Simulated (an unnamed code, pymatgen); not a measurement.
# Powder pattern of LaFe2Pb2

Space group I4/mmm (no. 139), a = 4.3147 Å, c = 12.0225 Å.

```csv
site,atom,x,y,z
4e,Pb,0,0,0.3759
2a,La,0,0,0
4d,Fe,1/2,0,1/4
```

A made-up structure: cell and coordinates come from a PBEsol relaxation of a made-up starting structure.

Predict the lines for neutrons of λ = 1.225 Å, 0° to 55° (lines of intensity 0.1 or more), with no thermal factor.

| 2θ (°) | d (Å) | I | hkl |
| --- | --- | --- | --- |
| 11.696 | 6.0113 | 17.5 | 002 |
| 17.349 | 4.0611 | 7.7 | 101 |
| 23.163 | 3.0509 | 5.6 | 110 |
| 23.517 | 3.0056 | 2.8 | 004 |
| 24.080 | 2.9363 | 70.6 | 103 |
| 26.022 | 2.7206 | 100.0 | 112 |
| 32.988 | 2.1573 | 90.2 | 200 |
| 33.245 | 2.1411 | 73.2 | 114 |
| 33.909 | 2.1004 | 38.9 | 105 |
| 35.113 | 2.0305 | 8.3 | 202 |
| 35.598 | 2.0038 | 2.4 | 006 |
| 37.506 | 1.9052 | 3.6 | 211 |
| 40.911 | 1.7526 | 4.0 | 204 |
| 41.257 | 1.7385 | 51.7 | 213 |
| 42.902 | 1.6748 | 37.4 | 116 |
| 45.143 | 1.5957 | 1.0 | 107 |
| 47.346 | 1.5255 | 47.2 | 220 |
| 48.033 | 1.5049 | 41.9 | 215 |
| 48.104 | 1.5028 | 23.0 | 008 |
| 48.943 | 1.4786 | 4.6 | 222 |
| 49.314 | 1.4682 | 5.3 | 206 |
| 50.797 | 1.4280 | 1.1 | 301 |
| 53.348 | 1.3644 | 2.4 | 310 |
| 53.522 | 1.3603 | 2.5 | 224 |
| 53.804 | 1.3537 | 16.5 | 303 |
| 54.044 | 1.3481 | 2.4 | 118 |
| 54.817 | 1.3306 | 52.5 | 312 |

The strongest lines are 112 at 26.02°, 200 at 32.99° and 114 at 33.24°. Calculated with pymatgen: kinematic powder neutron diffraction, constant wavelength, bound coherent scattering lengths of natural elements, Lorentz factor 1/(sin² θ cos θ), nuclear scattering alone.

Intensity goes as |F|² × multiplicity × Lorentz factor, with F = Σ b exp(−B s²) × Σ exp 2πi(hx + ky + lz) over the elements, s = sin θ/λ (b in fm):

| hkl | s (Å⁻¹) | Pb: b·T × phase sum | La: b·T × phase sum | Fe: b·T × phase sum | abs F | m | L | I |
| --- | --- | --- | --- | --- | --- | --- | --- | --- |
| 112 | 0.184 | 9.40 × (0.04) | 8.24 × (2.00) | 9.45 × (4.00) | 54.7 | 8 | 20.2 | 100.0 |
| 213 | 0.288 | 9.40 × (2.78) | 8.24 × (2.00) | 9.45 × (0.00) | 42.7 | 16 | 8.6 | 51.7 |
| 202 | 0.246 | 9.40 × (0.04) | 8.24 × (2.00) | 9.45 × (-4.00) | 20.9 | 8 | 11.5 | 8.3 |

For 112, |F| is 60 % of what all atoms in phase would give; for 202 it is 23 %.

Wall times of the underlying runs (LaFe2Pb2), all on 4 threads of Arm Neoverse V2, shared host:

| program | run | level | atoms | k-mesh | cutoff | wall time |
| --- | --- | --- | --- | --- | --- | --- |
| pymatgen | neutron powder pattern | – | – | – | – | 1.1 s |
| unnamed code | cell relaxation | PBEsol, spin-polarised | 5 | 8×8×8 | 420 eV | 61 s |

[Logs are printed without paths, hosts, clocks, repeated set-up lines and the standing remarks that a program may print on its own settings, such as how far it seeks lower states.]

[A formula made up here can match a known compound.]
